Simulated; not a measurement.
# A ladder of settings on random alloy of the zinc-blende GaP-GaAs line, x = 0.125 (64 atoms)

Aim: see how far forces, energy, pressure and gap of random alloy of the zinc-blende GaP-GaAs line, x = 0.125 (64 atoms) move when the settings change, and what each change costs. A setting counts as converged where the r.m.s. difference of forces stays under 1 % of the r.m.s. force.

Calculated with an electronic-structure code; Kohn-Sham DFT, PBE, PAW (set soft_2), plane waves.

## 1. Set-up

The cell holds 64 atoms: 32 Ga, 28 P and 4 As. Cell: a = 11.080 Å, b = 11.080 Å, c = 11.080 Å, α = 90.0°, β = 90.0°, γ = 90.0°. It derives from GaP (zinc-blende GaP-GaAs) and GaAs, repeated 2×2×2. Zinc-blende GaP-GaAs: 64 atoms, 4 of 32 P sites given to As at random, cell and internal coordinates interpolated linearly between the end members (Vegard's rule); not relaxed, displaced by a Gaussian of 0.02 Å. Lattice constants are starting values near those of PBE.

What the set-up can't give: The host structure and its lattice constant were typed by rule, without a check against the phase diagram. Sampling is at Γ alone, for a cell whose shortest periodic width is 11 Å.

## 2. Plane-wave single point

The first run fixes the reference, at a cutoff of 420 eV.

File input.yaml:

```yaml
crystal:
  lattice:
    - [11.08, 0.0, 0.0]
    - [0.0, 11.08, 0.0]
    - [0.0, 0.0, 11.08]
  atoms:
    - { symbol: Ga, position: [0.00293, 0.9989, 0.99905] }
    - { symbol: P, position: [0.12306, 0.12656, 0.12085] }
    - { symbol: Ga, position: [0.00315, 0.24863, 0.25058] }
    - { symbol: P, position: [0.12455, 0.37764, 0.37128] }
    - { symbol: Ga, position: [0.24942, 0.99931, 0.25205] }
    - { symbol: P, position: [0.37301, 0.12469, 0.37342] }
    - { symbol: Ga, position: [0.25008, 0.25105, 0.99801] }
    - { symbol: P, position: [0.37707, 0.37663, 0.12591] }
    - { symbol: Ga, position: [0.00163, 0.99877, 0.49978] }
    - { symbol: P, position: [0.12331, 0.12452, 0.62596] }
    - { symbol: Ga, position: [0.99875, 0.24928, 0.74876] }
    - { symbol: P, position: [0.12347, 0.37379, 0.87498] }
    - { symbol: Ga, position: [0.24798, 0.00042, 0.753] }
    - { symbol: P, position: [0.37634, 0.12465, 0.8734] }
    - { symbol: Ga, position: [0.24865, 0.25305, 0.50009] }
    - { symbol: P, position: [0.37385, 0.37534, 0.62879] }
    - { symbol: Ga, position: [0.00022, 0.50111, 0.00054] }
    - { symbol: P, position: [0.12436, 0.62294, 0.12437] }
    - { symbol: Ga, position: [0.99962, 0.75106, 0.25151] }
    - { symbol: P, position: [0.12668, 0.87552, 0.3766] }
    - { symbol: Ga, position: [0.24864, 0.50226, 0.25093] }
    - { symbol: As, position: [0.37446, 0.62588, 0.37486] }
    - { symbol: Ga, position: [0.25204, 0.75274, 0.00395] }
    - { symbol: P, position: [0.37248, 0.87239, 0.12409] }
    - { symbol: Ga, position: [0.00029, 0.50158, 0.50057] }
    - { symbol: P, position: [0.12135, 0.62445, 0.62649] }
    - { symbol: Ga, position: [0.00042, 0.75138, 0.7496] }
    - { symbol: P, position: [0.12464, 0.87534, 0.87574] }
    - { symbol: Ga, position: [0.25036, 0.50021, 0.74879] }
    - { symbol: As, position: [0.37568, 0.62522, 0.87704] }
    - { symbol: Ga, position: [0.25216, 0.75033, 0.49932] }
    - { symbol: P, position: [0.37385, 0.87576, 0.62514] }
    - { symbol: Ga, position: [0.49938, 8.0e-05, 0.99888] }
    - { symbol: P, position: [0.62626, 0.12419, 0.12721] }
    - { symbol: Ga, position: [0.50073, 0.25107, 0.24802] }
    - { symbol: P, position: [0.62531, 0.37634, 0.37328] }
    - { symbol: Ga, position: [0.74952, 6.0e-05, 0.24752] }
    - { symbol: P, position: [0.87557, 0.12653, 0.37345] }
    - { symbol: Ga, position: [0.75063, 0.24763, 0.99993] }
    - { symbol: P, position: [0.87208, 0.37702, 0.12574] }
    - { symbol: Ga, position: [0.49996, 0.9986, 0.5023] }
    - { symbol: P, position: [0.62855, 0.12165, 0.62723] }
    - { symbol: Ga, position: [0.50294, 0.25061, 0.74784] }
    - { symbol: As, position: [0.62656, 0.37467, 0.87391] }
    - { symbol: Ga, position: [0.74778, 0.00099, 0.75143] }
    - { symbol: P, position: [0.87387, 0.12594, 0.87293] }
    - { symbol: Ga, position: [0.75145, 0.25008, 0.49966] }
    - { symbol: As, position: [0.87482, 0.37657, 0.62635] }
    - { symbol: Ga, position: [0.50096, 0.50025, 0.00014] }
    - { symbol: P, position: [0.62612, 0.62542, 0.12623] }
    - { symbol: Ga, position: [0.49944, 0.7456, 0.25188] }
    - { symbol: P, position: [0.62895, 0.8758, 0.37482] }
    - { symbol: Ga, position: [0.74975, 0.49979, 0.25003] }
    - { symbol: P, position: [0.87297, 0.62407, 0.3732] }
    - { symbol: Ga, position: [0.75045, 0.74946, 0.00089] }
    - { symbol: P, position: [0.87468, 0.87678, 0.12539] }
    - { symbol: Ga, position: [0.50395, 0.49658, 0.49883] }
    - { symbol: P, position: [0.62663, 0.62956, 0.62455] }
    - { symbol: Ga, position: [0.50008, 0.74959, 0.7524] }
    - { symbol: P, position: [0.62448, 0.87623, 0.87442] }
    - { symbol: Ga, position: [0.7477, 0.50057, 0.75091] }
    - { symbol: P, position: [0.87733, 0.6248, 0.87389] }
    - { symbol: Ga, position: [0.75102, 0.75043, 0.50051] }
    - { symbol: P, position: [0.87487, 0.87709, 0.62567] }
kpoints:
  mp_grid: { grid: [1, 1, 1] }
hamiltonian:
  xc: pbe
scf:
  occupations: { method: fermi_dirac, width: 0.05 }
output:
  forces: true
  stress: true
  populations: true
  dos:
    method: { smearing: { sigma: 0.15 } }
    de: 0.1
    projected: { site_lists: { As: [As], Ga: [Ga], P: [P] } }
  eigenvalues: true
  write_density: true
  write_potential: true
  volumetric_format: npy
```

Launch:

```bash
$ dft run input.yaml --threads 4 --pin off --max-ram 8192MiB --backend cpu --events-out ev --progress --plain --runs-dir out
```

Numbers of over 12 decimals in the logs are rounded to 6 here.

Log:

```text
Engine: dft, aarch64-unknown-linux-gnu
Pseudopotentials: kind: paw
Pseudopotential: Ga, paw, valence charge 13, recommended cutoff 420 eV (normal), Ga.paw
Pseudopotential: P, paw, valence charge 5, recommended cutoff 420 eV (normal), P.paw
Pseudopotential: As, paw, valence charge 15, recommended cutoff 420 eV (normal), As.paw
[... 5 lines on functional and potentials left out ...]
Crystal: 64 atoms, lattice volume = 1360.252 Å³
Basis set: ecut = 420 eV, 26745 PW (Γ), exchange–correlation on 150×150×150 points (8 copies of the dense FFT grid, shifted against one another)
Bands: 372, of which v1, the nominal top of the filled ones, is band 308 counted from 1 (307 counted from 0)
Symmetry: 1 space group operations
Space group: P1 (ITA 1), of the structure as read, at distance tolerance 1.1e-4 Å
k-points: 1
[... 7 lines on functional and potentials left out ...]
Initial density: superposition of atomic densities (neutral atoms: chi_scale 0, normalization atom), corrected by the library's trained network
Initial wavefunctions: pseudopotential atomic-orbital guess
Functional: x = pbe(κ = 0.804, μ = 0.219515), c = pbe(β = 0.066725)
SCF iter   1: F=—  HF=-161661.255216 eV  |F-HF|=—  |Δ(HF+E_count)|=         —  Δρ=1.82e-3  dr2=3.12e-2  ethr=1.77e-3  ⟨swp⟩=7.0  Hψ=1430  notcnv=0  defer=8
preconditioner: auto → Resta (q_TF=auto, 2.391 Å⁻¹)  ε∞=4.1  [insulator: Δε(μ)=1.337 eV  Ē_g=13.826 eV  σ=0.050 eV  W_gap=1.00  n_scr=304 (ndim 8)  ℏωp=24.2 eV  f_vac=0.024  D(μ)=0.00/eV (n_scr^D=0)  ε∞_Penn≈4.1]
SCF iter   2: F=—  HF=-161661.193123 eV  |F-HF|=—  |Δ(HF+E_count)|=   6.21e-2  Δρ=6.69e-4  dr2=8.35e-3  ethr=5.07e-6  ⟨swp⟩=3.0  Hψ=807  notcnv=0  defer=34
SCF iter   3: F=—  HF=-161661.191723 eV  |F-HF|=—  |Δ(HF+E_count)|=   1.40e-3  Δρ=3.83e-4  dr2=1.14e-3  ethr=1.36e-6  ⟨swp⟩=2.0  Hψ=613  notcnv=0  defer=34
SCF iter   4: F=—  HF=-161661.191753 eV  |F-HF|=—  |Δ(HF+E_count)|=   3.02e-5  Δρ=1.37e-4  dr2=1.85e-4  ethr=1.85e-7  ⟨swp⟩=2.0  Hψ=613  notcnv=0  defer=34
SCF iter   5: F=—  HF=-161661.191808 eV  |F-HF|=—  |Δ(HF+E_count)|=   5.54e-5  Δρ=2.63e-5  dr2=1.28e-5  ethr=3.00e-8  ⟨swp⟩=2.0  Hψ=633  notcnv=0  defer=34
SCF iter   6: F=—  HF=-161661.191171 eV  |F-HF|=—  |Δ(HF+E_count)|=   6.37e-4  Δρ=1.21e-5  dr2=2.24e-6  ethr=2.08e-9  ⟨swp⟩=3.0  Hψ=636  notcnv=0  defer=34
SCF iter   7: F=—  HF=-161661.191171 eV  |F-HF|=—  |Δ(HF+E_count)|=   3.99e-7  Δρ=5.73e-6  dr2=4.01e-7  ethr=3.64e-10  ⟨swp⟩=3.0  Hψ=637  notcnv=0  defer=34
SCF iter   8: F=-161661.191172 eV  HF=-161661.191172 eV  |F-HF|=4.11e-8  |Δ(HF+E_count)|=   5.76e-7  Δρ=2.34e-6  dr2=6.24e-8  ethr=1.62e-11  ⟨swp⟩=19.0  Hψ=3253  notcnv=0
SCF 1 converged in 8 iterations: F = -161661.191172 eV  dr2 = 6.24e-8
  greatest PAW one-centre occupation: 0.999 electrons in one spin orbital (limit 2), on the As atom at site 21 (counted from 0), in its partial waves of l = 2
SCF converged after 8 iterations
Free energy (F): -161661.191172 eV
Harris-Foulkes:  -161661.191172 eV  (|F-HF|=4.11e-8)
Internal energy: -161661.191163 eV  (E = F + TS)
E sigma→0 (E₀):  -161661.191167 eV
Entropy (-TS):   -0.000009 eV (-0.000 meV/atom)
Fermi energy:    7.551913 eV
--- Per-component energies (eV) ---
  E_band       = -3109.650504
  E_kinetic    = 6076.084798
  E_local      = -80786.675074  (includes V_loc(G=0)·N_el)
  E_nonlocal   = 11873.874722
  E_hartree    = 38038.975967
  E_xc         = -4238.474821
  E_vxc        = -3860.655563  (∫ρ·V_xc dr)
  E_paw        = -86953.774904  (= ΣΔE_a)
  E_vpaw       = -12490.259598  (= ΣTr[D̂ρ^β])
  E_aug_tail   = -0.003363  (compensation charges beyond the density's cutoff)
  E_ewald      = -45671.198488
  E_smearing   = -0.000009  (= −TS)
  E_closure    = 0.000000  (closes the sum)
  Σ components = -161661.191172   (vs F -161661.191172, Δ=0.00e0)
--- Forces (eV/Å), atoms counted from 1 ---
  atom   1  Ga    -0.51415860     0.18730892    -0.07069581
  atom   2  P      0.42259254    -0.19229708     0.40145632
  atom   3  Ga    -0.41586058     0.24389933    -0.28408121
  atom   4  P      0.04854146    -0.12678356     0.46984999
  atom   5  Ga    -0.09914252     0.13308341    -0.45292456
  atom   6  P      0.31949550     0.19705779     0.28936570
  atom   7  Ga     0.18550747     0.02199936     0.08640109
  atom   8  P     -0.31598998    -0.06151698    -0.12369077
  atom   9  Ga    -0.24996529     0.21905905     0.00802085
  atom  10  P      0.21180780     0.10189918    -0.12409858
  atom  11  Ga     0.39795164    -0.31293301     0.46510908
  atom  12  P      0.10648392     0.15970373    -0.10481207
  atom  13  Ga     0.14053532     0.02611097    -0.26893080
  atom  14  P     -0.03299000     0.18059220     0.07805870
[...]
atom  63  Ga     0.18159344     0.12518269    -0.11210385
  atom  64  P      0.01417922    -0.11885785    -0.00054058
  max |Σ_I F_I| component: 4.07e-6 eV/Å
--- Stress (GPa, compression-positive) ---
        0.272822       0.092695      -0.103150
        0.092695       0.291805       0.094596
       -0.103150       0.094596       0.280512
  P = ⅓ Tr σ = 0.2817 GPa (2.817 kbar)
--- Band table (eV) ---
  k-point 0: bands = ["-28.1283", "-28.1258", "-28.1177", "-28.1118", [... 356 levels ...], "11.5698", "11.5777", "11.5960", "11.6212", "11.6370", "11.6612", "12.3272", "12.3384", "12.3529", "12.3723", "12.3837", "12.4137"]
--- Löwdin populations: 64 sites ---
  site symbol       q [e]
     0     Ga     12.9217
     1      P      5.0313
     2     Ga     12.9218
[...]
63      P      5.0338
  spilling = 0.002405 (of n_electrons = 616.000000)
```

The job ended after 23 s (4 threads of Arm Neoverse V1, shared host; peak memory 1.7 GiB; 89 s of CPU time).

Reading the cycles: dr2 is the Hartree energy of the density residual (eV), the measure of convergence; HF is the Harris–Foulkes estimate of the energy, which meets the free energy F at convergence.

Numbers from this run:

```
free energy                                      : -161661.1912 eV
free energy per atom                             : -2525.9561 eV/atom
SCF cycles                                       : 8
pressure                                         : 0.2817 GPa
r.m.s. force component                           : 0.3086 eV/Å
longest force                                    : 1.323 eV/Å
Fermi energy                                     : 7.552 eV
gap (highest filled to lowest empty level) : 1.327 eV
spilling of the projection                       : 0.002405
```

The r.m.s. force component of 0.31 eV/Å and the pressure of 0.28 GPa set the scale for the differences below.

## 3. Functional BLYP

BLYP pairs Becke exchange with LYP correlation, a common choice for molecules and liquids; it tends to underbind solids.

This step: Kohn-Sham DFT, BLYP, PAW (set soft_2), plane waves.

input.yaml, the sections that differ from step 2:

```yaml
hamiltonian:
  xc: blyp
output:
  forces: true
  stress: true
  populations: true
  dos:
    method: { smearing: { sigma: 0.1 } }
    de: 0.1
    projected: { site_lists: { As: [As], Ga: [Ga], P: [P] } }
  eigenvalues: true
# crystal, kpoints, scf: as in step 2
```

Log:

```text
[...]
Crystal: 64 atoms, lattice volume = 1360.252 Å³
Basis set: ecut = 420 eV, 26745 PW (Γ), exchange–correlation on 150×150×150 points (8 copies of the dense FFT grid, shifted against one another)
Bands: 372, of which v1, the nominal top of the filled ones, is band 308 counted from 1 (307 counted from 0)
Symmetry: 1 space group operations
[...]
k-points: 1
[...]
SCF iter   1: F=—  HF=-162133.215113 eV  |F-HF|=—  |Δ(HF+E_count)|=         —  Δρ=6.35e-3  dr2=7.99e-1  ethr=1.77e-3  ⟨swp⟩=6.0  Hψ=1598  notcnv=0  defer=12
[...]
SCF iter   8: F=—  HF=-162132.862784 eV  |F-HF|=—  |Δ(HF+E_count)|=   6.54e-8  Δρ=3.07e-6  dr2=9.40e-8  ethr=1.62e-11  ⟨swp⟩=12.0  Hψ=2156  notcnv=0
SCF iter   9: F=-162132.862784 eV  HF=-162132.862784 eV  |F-HF|=3.61e-9  |Δ(HF+E_count)|=   2.94e-7  Δρ=1.29e-6  dr2=2.39e-8  ethr=1.53e-11  ⟨swp⟩=4.0  Hψ=1300  notcnv=0
SCF 1 converged in 9 iterations: F = -162132.862784 eV  dr2 = 2.39e-8
[...]
SCF converged after 9 iterations
Free energy (F): -162132.862784 eV
[...]
Internal energy: -162132.862759 eV  (E = F + TS)
E sigma→0 (E₀):  -162132.862772 eV
Entropy (-TS):   -0.000025 eV (-0.000 meV/atom)
Fermi energy:    7.889082 eV
[...]
Σ components = -162132.862784   (vs F -162132.862784, Δ=0.00e0)
--- Forces (eV/Å), atoms counted from 1 ---
  atom   1  Ga    -0.52215457     0.18947213    -0.07100054
  atom   2  P      0.42950617    -0.19567258     0.41086564
  atom   3  Ga    -0.42125513     0.24693355    -0.28936587
  atom   4  P      0.05036191    -0.13230397     0.47825554
[...]
atom  64  P      0.01584715    -0.12409076    -0.00226355
  max |Σ_I F_I| component: 2.47e-6 eV/Å
--- Stress (GPa, compression-positive) ---
        3.745312       0.092035      -0.103447
        0.092035       3.764302       0.093994
       -0.103447       0.093994       3.753167
  P = ⅓ Tr σ = 3.7543 GPa (37.543 kbar)
--- Band table (eV) ---
[...]
--- Löwdin populations: 64 sites ---
  site symbol       q [e]
     0     Ga     12.9161
     1      P      5.0333
     2     Ga     12.9164
[...]
63      P      5.0362
  spilling = 0.002577 (of n_electrons = 616.000000)
```

Wall time 24 s (4 threads); peak memory 1.7 GiB; 91 s of CPU time.

Forces differ from the reference by 5.4 meV/Å r.m.s., 1.7 % of their size; the pressure by +3.5 GPa and the gap by -0.14 eV.

## 4. Support functions medium

The cell is solved in localised support functions.

This step: Kohn-Sham DFT, PBE, PAW (set soft_2), localised support functions (medium).

input.yaml, as its differences from that of step 3:

```diff
@@ -10,5 +10,7 @@
 hamiltonian:
-  xc: blyp
+  xc: pbe
 scf:
   occupations: { method: fermi_dirac, width: 0.05 }
+  eigensolver: { kind: { support_functions: { accuracy: medium } } }
+  max_iter: 150
 output:
```

Log:

```text
Warning: scf.eigensolver.kind.support_functions: disabling space-group detection — the functions' gradient is summed over unrotated k-points, so no spatial operation reduces the k-mesh or symmetrises the density; time reversal is kept, so that k and −k are solved as one point where they differ and the mesh holds both, and exact exchange and, on two spinor components, a DFT+U term hold to it where the run has them: [...]
settings of this run that can trade accuracy for cost: scf.eigensolver.kind.support_functions [...]
[...]
Crystal: 64 atoms, lattice volume = 1360.252 Å³
Basis set: ecut = 420 eV, 26745 PW (Γ), exchange–correlation on 150×150×150 points (8 copies of the dense FFT grid, shifted against one another)
Bands: 370, of which v1, the nominal top of the filled ones, is band 308 counted from 1 (307 counted from 0)
Symmetry: 1 space group operations
k-points: 1
[...]
SCF iter   1: F=—  HF=-161642.536083 eV  |F-HF|=—  |Δ(HF+E_count)|=         —  Δρ=3.68e-2  dr2=1.49e1  ethr=1.00e-1
[...]
SCF iter  14: F=—  HF=-161661.233395 eV  |F-HF|=—  |Δ(HF+E_count)|=   2.13e-3  Δρ=5.75e-6  dr2=4.74e-7  ethr=1.24e-10  κ⁻¹=3.2e-5(r=7)
SCF iter  15: F=-161661.235161 eV  HF=-161661.235161 eV  |F-HF|=6.77e-7  |Δ(HF+E_count)|=   1.77e-3  Δρ=4.17e-6  dr2=2.42e-7  ethr=7.69e-11
SCF 1 converged in 15 iterations: F = -161661.265208 eV  dr2 = 2.42e-7
[...]
output.dos: on the support functions the solved levels are converged up to 3.052 eV from the Fermi level, so that the curves end at 2.415 eV, below the run's highest bands: a larger scf.n_extra_bands or scf.max_iter (beside forces or a stress its default or more) can extend them
SCF converged after 15 iterations
Stability not checked: this state was not tested for a lower state beside it, because the mixer in use, unlike msr1, does not test its closes by its own steps (another_mixer; see scf.mixing.algorithm and scf.lower_state_search)
Free energy (F): -161661.265208 eV
[...]
Internal energy: -161661.265199 eV  (E = F + TS)
E sigma→0 (E₀):  -161661.265203 eV
Entropy (-TS):   -0.000009 eV (-0.000 meV/atom)
Fermi energy:    7.551149 eV
[...]
Σ components = -161661.265208   (vs F -161661.265208, Δ=0.00e0)
--- Forces (eV/Å), atoms counted from 1 ---
  atom   1  Ga    -0.51454056     0.18725345    -0.07102224
  atom   2  P      0.42285049    -0.19201280     0.40131742
  atom   3  Ga    -0.41612751     0.24400355    -0.28413969
  atom   4  P      0.04847649    -0.12662106     0.46968761
[...]
atom  64  P      0.01384849    -0.11891680    -0.00034725
  max |Σ_I F_I| component: 2.49e-3 eV/Å
--- Stress (GPa, compression-positive) ---
        0.279700       0.092751      -0.103266
        0.092751       0.298797       0.094821
       -0.103266       0.094822       0.287870
  P = ⅓ Tr σ = 0.2888 GPa (2.888 kbar)
--- Band table (eV) ---
[...]
--- Löwdin populations: 64 sites ---
  site symbol       q [e]
     0     Ga     12.9213
     1      P      5.0317
     2     Ga     12.9214
[...]
63      P      5.0342
  spilling = 0.002406 (of n_electrons = 616.000000)
[...]
```

Elapsed: 3.2 min, on 4 threads; peak memory 2.7 GiB.

The program notes that the band table was not solved further than the SCF left it and it switched symmetry off.

Keys that differ from the reference: support_functions.accuracy = "medium" and scf.max_iter = 150.

Forces differ from the reference by 0.24 meV/Å r.m.s., 0.077 % of their size, well within a tolerance of 1 %; the energy by -1.2 meV/atom. It took 3.2 min and 15 cycles; the reference's time can't be set against it, since the two runs asked for unlike analyses. The two runs also began from different starting densities, which bears on cycles and time.

[end of part 1 of 3]

[Logs are printed without paths, hosts, clocks, repeated set-up lines and the standing remarks that a program may print on its own settings, such as how far it seeks lower states.]

[Hosts, paths, dates, database ids (printed as entryN), source tags and the programs' standing remarks are cut or masked in the printed files.]
